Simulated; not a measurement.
# Electron scattering at the Σ9 (114) boundary in bcc Ta, part 2 of 3

Wanted: what the Σ9 (114) boundary in bcc Ta costs an interconnect.

unnamed code; plane-wave DFT, LDA, PAW files; relaxation of a bicrystal slab with its lowest layers held; PAW set soft_1 (the session's first sound run).

So far. Step 2 (Relaxing the bicrystal): The largest force component on a free atom ends at 0.010 eV/Å, under the tolerance of 0.03, after 12 steps.

### 3. Transmission across the boundary

Bulk layers of each grain are laid under and over the relaxed boundary, and a lead is named in the middle of each, away from the free faces. The mesh across the current, 16×16, is finer than the density's, because channels open and close sharply across the zone. Energies from -0.1 to 0.1 eV in steps of 0.05 eV are too few for the program's thermal sum, so it prints no conductance; for a metal the transmission near the Fermi level serves, at a fraction of the cost.

This step: plane-wave DFT, LDA, PAW files; ballistic transport by layer matching (Landauer), zero bias; boundary relaxed in a short slab, bulk layers laid on; PAW set soft_1.

System of this step: Σ9 (114) boundary in bcc Ta. The cell holds 55 atoms: 55 Ta. Cell: a = 5.477 Å, b = 4.671 Å, c = 49.760 Å, α = 90.0°, β = 90.0°, γ = 64.8°. It derives from Ta. Regions: lower grain, 22 atoms (22 Ta); boundary, 15 atoms (15 Ta); upper grain, 18 atoms (18 Ta). Vacuum lies along c.

Input file input.yaml:

```yaml
crystal:
  lattice:
    - [5.4766761838, 0.0, 0.0]
    - [1.9915186123, 4.2246489468, 0.0]
    - [0.0, 0.0, 49.7602253149]
  atoms:
    - { symbol: Ta, position: [-16.1111111112, 8.0555555554, 0.0803854881] }
    - { symbol: Ta, position: [-15.5555555557, 7.7777777776, 0.0960289232] }
    - { symbol: Ta, position: [-15.0000000001, 7.4999999998, 0.1116723584] }
    - { symbol: Ta, position: [-14.4444444445, 7.2222222221, 0.1273157935] }
    - { symbol: Ta, position: [-13.888888889, 6.9444444443, 0.1429592286] }
    - { symbol: Ta, position: [-13.3333333334, 6.6666666665, 0.1586026638] }
    - { symbol: Ta, position: [-12.7777777779, 6.3888888888, 0.1742460989] }
    - { symbol: Ta, position: [-12.2222222223, 6.111111111, 0.1898895341] }
    - { symbol: Ta, position: [-11.6666666667, 5.8333333332, 0.2055329692] }
    - { symbol: Ta, position: [-11.1111111112, 5.5555555555, 0.2211764043] }
    - { symbol: Ta, position: [-10.5555555556, 5.2777777777, 0.2368198395] }
    - { symbol: Ta, position: [-10.0000000001, 4.9999999999, 0.2524632746] }
    - { symbol: Ta, position: [-9.4444444445, 4.7222222221, 0.2681067097] }
    - { symbol: Ta, position: [-8.8888888889, 4.4444444444, 0.2837501449] }
    - { symbol: Ta, position: [-8.3333333334, 4.1666666666, 0.29939358] }
    - { symbol: Ta, position: [-7.7777777778, 3.8888888888, 0.3150370152] }
    - { symbol: Ta, position: [-7.2222222223, 3.6111111111, 0.3306804503] }
    - { symbol: Ta, position: [-6.6666666667, 3.3333333333, 0.3463238854] }
    - { symbol: Ta, position: [-6.1111111111, 3.0555555555, 0.3619673206] }
    - { symbol: Ta, position: [-5.5555555556, 2.7777777778, 0.3776107557] }
    - { symbol: Ta, position: [-5.0, 2.5, 0.3932541908] }
    - { symbol: Ta, position: [-4.4444444445, 2.2222222222, 0.408897626] }
    - { symbol: Ta, position: [0.1111111111, 0.9444444444, 0.4245410611] }
    - { symbol: Ta, position: [0.6675523859, 0.666223807, 0.4374750807] }
    - { symbol: Ta, position: [0.2240166855, 0.3879916573, 0.4533980118] }
    - { symbol: Ta, position: [0.7691338473, 0.1154330763, 0.4694524946] }
    - { symbol: Ta, position: [0.3474935406, 0.8262532297, 0.4845336121] }
    - { symbol: Ta, position: [0.8892382401, 0.5553808799, 0.4962663345] }
    - { symbol: Ta, position: [0.4252137162, 0.2873931419, 0.5230067053] }
    - { symbol: Ta, position: [-0.002661065, 0.0013305325, 0.523394693] }
    - { symbol: Ta, position: [0.8918536078, 0.5540731961, 0.55043986] }
    - { symbol: Ta, position: [0.3477833508, 0.8261083246, 0.5625528668] }
    - { symbol: Ta, position: [0.7778328088, 0.1110835956, 0.5778981604] }
    - { symbol: Ta, position: [0.2325568004, 0.3837215998, 0.5932841031] }
    - { symbol: Ta, position: [0.677262495, 0.6613687525, 0.6081586354] }
    - { symbol: Ta, position: [0.1202337013, 0.9398831493, 0.6229025007] }
    - { symbol: Ta, position: [0.5588269624, 0.2205865188, 0.6380326794] }
    - { symbol: Ta, position: [-4.9967285932, 2.4983642966, 0.6536761146] }
    - { symbol: Ta, position: [-5.5522841487, 2.7761420744, 0.6693195497] }
    - { symbol: Ta, position: [-6.1078397043, 3.0539198521, 0.6849629848] }
    - { symbol: Ta, position: [-6.6633952599, 3.3316976299, 0.70060642] }
    - { symbol: Ta, position: [-7.2189508154, 3.6094754077, 0.7162498551] }
    - { symbol: Ta, position: [-7.774506371, 3.8872531854, 0.7318932903] }
    - { symbol: Ta, position: [-8.3300619265, 4.1650309632, 0.7475367254] }
    - { symbol: Ta, position: [-8.8856174821, 4.442808741, 0.7631801605] }
    - { symbol: Ta, position: [-9.4411730377, 4.7205865187, 0.7788235957] }
    - { symbol: Ta, position: [-9.9967285932, 4.9983642965, 0.7944670308] }
    - { symbol: Ta, position: [-10.5522841488, 5.2761420743, 0.8101104659] }
    - { symbol: Ta, position: [-11.1078397043, 5.5539198521, 0.8257539011] }
    - { symbol: Ta, position: [-11.6633952599, 5.8316976298, 0.8413973362] }
    - { symbol: Ta, position: [-12.2189508155, 6.1094754076, 0.8570407714] }
    - { symbol: Ta, position: [-12.774506371, 6.3872531854, 0.8726842065] }
    - { symbol: Ta, position: [-13.3300619266, 6.6650309631, 0.8883276416] }
    - { symbol: Ta, position: [-13.8856174821, 6.9428087409, 0.9039710768] }
    - { symbol: Ta, position: [-14.4411730377, 7.2205865187, 0.9196145119] }
kpoints:
  mp_grid: { grid: [6, 6, 1] }
hamiltonian:
  xc: lda
  pseudopotentials: { kind: paw, paw: { folder: soft_1 }, xc_functional: pbe }
scf:
  occupations: { method: fermi_dirac, width: 0.1 }
output:
  transmission:
    leads: [[12, 13], [44, 45]]
    kmesh: [16, 16]
    e_range: [-0.1, 0.1]
    de: 0.05
  write_potential: true
  write_density: true
  volumetric_format: npy
  elf: true
```

The run is started by

```console
$ dft run input.yaml --threads 4 --pin off --max-ram 15360MiB --backend cpu --events-out ev --progress --plain --runs-dir out
```

Numbers of over 12 decimals in the logs are rounded to 6 here.

What it wrote:

```text
[...]
Crystal: 55 atoms, lattice volume = 1151.304 Å³
Basis set: ecut = 420 eV, 22497 PW (Γ)
Bands: 429, of which v1, the nominal top of the filled ones, is band 358 counted from 1 (357 counted from 0)
Symmetry: 2 space group operations
[...]
k-points: 13 of 36 (time reversal used)
[...]
SCF iter   1: F=—  HF=-532596.084661 eV  |F-HF|=—  |Δ(HF+E_count)|=         —  Δρ=5.19e-2  dr2=2.11e3  ethr=3.10e-3  ⟨swp⟩=9.4  Hψ=24802  notcnv=0  defer=53
[...]
SCF iter  12: F=-532572.819882 eV  HF=-532572.819882 eV  |F-HF|=2.10e-9  |Δ(HF+E_count)|=   2.51e-7  Δρ=1.27e-6  dr2=3.96e-8  ethr=1.40e-11  ⟨swp⟩=30.3  Hψ=23941  notcnv=0
SCF 1 converged in 12 iterations: F = -532572.819882 eV  dr2 = 3.96e-8
[...]
transmission: 533 of 5329 steps passed
transmission: 1066 of 5329 steps passed
[...]
transmission: 5329 of 5329 steps passed
SCF converged after 12 iterations
Free energy (F): -532572.819882 eV
[...]
Internal energy: -532570.405349 eV  (E = F + TS)
E sigma→0 (E₀):  -532571.612616 eV
Entropy (-TS):   -2.414533 eV (-43.901 meV/atom)
Fermi energy:    15.192090 eV
[...]
--- Band table (eV; the first three rows and the last of 13) ---
  k-point 0: bands = [... 354 lower, 15.3132, 15.3280, 15.3308, 15.3507, 15.3913, 15.4160, 15.4328, 15.4437, ... 67 higher]
  k-point 1: bands = [... 354 lower, 15.2173, 15.2511, 15.2681, 15.3126, 15.3270, 15.3414, 15.3706, 15.3774, ... 67 higher]
  k-point 2: bands = [... 354 lower, 15.0996, 15.1181, 15.1560, 15.1756, 15.2008, 15.2404, 15.2600, 15.2717, ... 67 higher]
  k-point 12: bands = [... 354 lower, 14.8343, 14.8662, 14.8991, 14.9279, 14.9825, 14.9839, 14.9956, 15.0258, ... 67 higher]
--- Transmission ---
  basis      : 207 plane waves across, 73 finite elements along
  points     : 73, standing for a mesh of 16 x 16
  energies   : 5 from -0.100000 to 0.100000 eV about the Fermi level, 0.050000 eV apart; the leads are filled to 0.000000 eV, and channels, transmission and decay are at 0.000000 eV
  crystal 0  : Ta3, at the sites [12, 13], period 2.3353 Å, over 17.90 Å; its Hamiltonian steps by up to 26.7 meV: too much for a lead, lay more layers or, if its atoms are ordered, name the step of that order
    offset         : up to 0.0000 Å between an atom of the period and one for which it stands
    channels       : 5.488281e0 a spin
    conductance    : none, the energies end too early or step too widely for 300 K: set another output.transmission.e_range or a lower de, or, where they end at an eighth of basis.ecutwfc, a higher one
[...]
channels       : 5.488281e0 a spin
[...]
junction   : crystal 0 to crystal 1, 12.64 to 37.12 Å
    transmission   : 2.555369e0 a spin
[...]
```

It took 24 min on 4 threads of Arm Neoverse V1, shared host; peak memory 11 GiB.

In the SCF lines HF is the Harris–Foulkes energy and dr2 the Hartree energy of the density residual, in eV; the loop may stop once dr2 is under the threshold and the program's other checks hold. Hψ counts applications of the Hamiltonian.

This step gave:

* free energy: -532572.8199 eV
* energy at zero smearing: -532571.6126 eV
* Fermi energy: 15.19 eV
* cell area: 23.14 Å²
* transmission per spin nearest the Fermi level: 2.555
* open channels per spin nearest the Fermi level: 5.488
* open channels per spin, upper lead: 5.488
* step of the lead's potential: 26.7 meV
* step of the upper lead's potential: 28.1 meV

Per spin. Transmission, zone mean against energy, zero at the Fermi level:

| energy (eV) | transmission, zone mean |
| --- | --- |
| -0.1000 | 2.60 |
| -0.0500 | 2.60 |
| 0.0000 | 2.56 |
| 0.0500 | 2.46 |
| 0.1000 | 2.40 |

Per spin. Table of open channels, zone mean by energy, zero at the Fermi level:

```
energy (eV)  lead  upper lead
    -0.1000  5.79        5.78
    -0.0500  5.61        5.61
     0.0000  5.49        5.49
     0.0500  5.21        5.21
     0.1000  5.01        5.01
```

Transmission over k1 and k2. At 0.0000 eV from the Fermi level.

Ten even steps from '0' (1.34) to '9' (3.96):
```
4688886455577555
5888885445565544
7988975456556545
6747632236663223
5335642157751246
1012330122210332
0002320233202320
1006301333103600
0023202332023200
1233012221033210
5642157751246533
6322366632236747
7545655654579889
5445565544588888
4555775554688886
3558885535588855
```
Columns: k1 (b1) from -0.5 to 0.438; rows upwards: k2 (b2) from -0.5 to 0.438.

Open channels over k1 and k2. At 0.0000 eV from the Fermi level.

Ten even steps from '0' (2.00) to '9' (8.00):
```
6668866686899868
6888886688686886
8988986568668656
6868655688888655
5555566568865665
1013351335331533
0013331366313331
0113333353333311
0133313663133310
1335133533153310
5566568865665555
6556888886556868
8656866865689889
6688686886688888
6868998686668866
6558885565588855
```
Columns: k1 (b1) from -0.5 to 0.438; rows upwards: k2 (b2) from -0.5 to 0.438.

Electrostatic potential energy in the cb plane at fractional x = 0.889, with atoms of Ta within 0.2 Å of it. With pseudopotentials it is smooth inside the atoms' cores, unlike the true potential.

Values in eV, 7 rows by 16 columns, each cell a mean:
```
-17   5  16  13  15   3   3  15   3   1  15  14  17  19  19  19
 13  10   9  16  16  16  12   0  11  15  15  17  19  19  19  19
 15  -5 -16  13  10  16   2 -32  -1  16   9  15  19  20  19  19
 15  -4 -14  13  11  16   3 -31   0  16  10  15  19  19  19  19
 12  11  10  16  16  15  12   2  11  15  16  17  19  19  19  19
-19   4  17  13  15   1   1  15   1  -2  15  13  17  19  19  19
-34  -7  16   8  12 -14 -13  15 -12 -18  12   9  15  18  19  19
```
Columns run along c (16.0 Å, from fractional 0.68 to 1.00 of the cell; values clipped at the 3rd and 97th percentile), rows up along b (4.7 Å). Atoms in or near the plane, at fractional coordinates: Ta at (0.68, 0.05), Ta at (0.83, 0.55).

ELF in the cb plane at fractional x = 0.889, with atoms of Ta within 0.2 Å of it. It is the smooth field of the valence electrons, not physical close to the nuclei.

Values, 7 rows by 16 columns, each cell a mean:
```
0.58 0.35 0.46 0.29 0.37 0.31 0.33 0.39 0.33 0.32 0.40 0.33 0.46 0.31 0.08 0.01
0.33 0.28 0.27 0.42 0.38 0.40 0.31 0.38 0.31 0.38 0.39 0.38 0.39 0.19 0.04 0.00
0.33 0.42 0.56 0.30 0.23 0.42 0.39 0.57 0.40 0.41 0.24 0.21 0.25 0.11 0.02 0.00
0.34 0.41 0.54 0.31 0.24 0.43 0.39 0.59 0.39 0.41 0.24 0.22 0.26 0.11 0.02 0.00
0.32 0.28 0.27 0.42 0.39 0.39 0.31 0.35 0.31 0.37 0.41 0.39 0.40 0.19 0.04 0.00
0.60 0.36 0.46 0.28 0.35 0.32 0.34 0.39 0.35 0.35 0.39 0.32 0.46 0.32 0.08 0.01
0.45 0.44 0.41 0.23 0.28 0.55 0.52 0.31 0.50 0.60 0.27 0.27 0.46 0.38 0.10 0.01
```
Columns run along c (16.0 Å, from fractional 0.68 to 1.00 of the cell), rows up along b (4.7 Å). Atoms in or near the plane, at fractional coordinates: Ta at (0.68, 0.05), Ta at (0.83, 0.55).

Valence density in the cb plane at fractional x = 0.889, with atoms of Ta within 0.2 Å of it. It is the smooth field of the valence electrons, not physical close to the nuclei.

Ten even steps from '0' (0.0 e/Å³) to '9' (4.4 e/Å³), each cell a mean:
```
58620000000000123210000133100000000000000000
11100000000000000000000010000000000000000000
00000000000000000001110000000000000000000000
00001321000000000014752000000000000000000000
00013763100000000029995100000000000000000000
00014773100000000039995100000000000000000000
00002331000000000015863000000000000000000000
00000100000000000001110000000000000000000000
11100000000000000000000000000000000000000000
47520000000000122200000132100000000000000000
99951000000000157510001377310000000000000000
99951000000000257510001477310001000000000000
```
Columns run along c (16.0 Å, from fractional 0.68 to 1.00 of the cell), rows up along b (4.7 Å). Atoms in or near the plane, at fractional coordinates: Ta at (0.68, 0.05), Ta at (0.83, 0.55).

Over the solved energies the transmission per spin lies between 2.40 and 2.60, out of 5.42 channels of the lead on average (up to 5.79). The log calls the step of a lead's potential too much.

### 4. Specific resistance

This step: plane-wave DFT, LDA, PAW files; ballistic transport by layer matching (Landauer), zero bias; specific resistance of the boundary; PAW set soft_1.

This step gave:

```yaml
area_resistance: 0.6321 fΩ m²
t_over_the_leads_mean_channel_count: 0.4657
```

Averaged over the energies near the Fermi level, 46.6 % of the channels pass, which makes 0.632 fΩ m².

By hand, with T and the leads' channels N averaged over the energies near the Fermi level: RA = A (h/2e²)(1/T − ½[1/N₁ + 1/N₂]) = 23.14×10⁻²⁰ m² × 12 906 Ω × (1/2.524 − ½[1/5.421 + 1/5.418]) = 0.632 fΩ m².

(Continued in part 3 of 3.)

[Logs are printed without paths, hosts, clocks, repeated set-up lines and the standing remarks that a program may print on its own settings, such as how far it seeks lower states.]

[Hosts, paths, dates, database ids (printed as entryN), source tags and the programs' standing remarks are cut or masked in the printed files.]
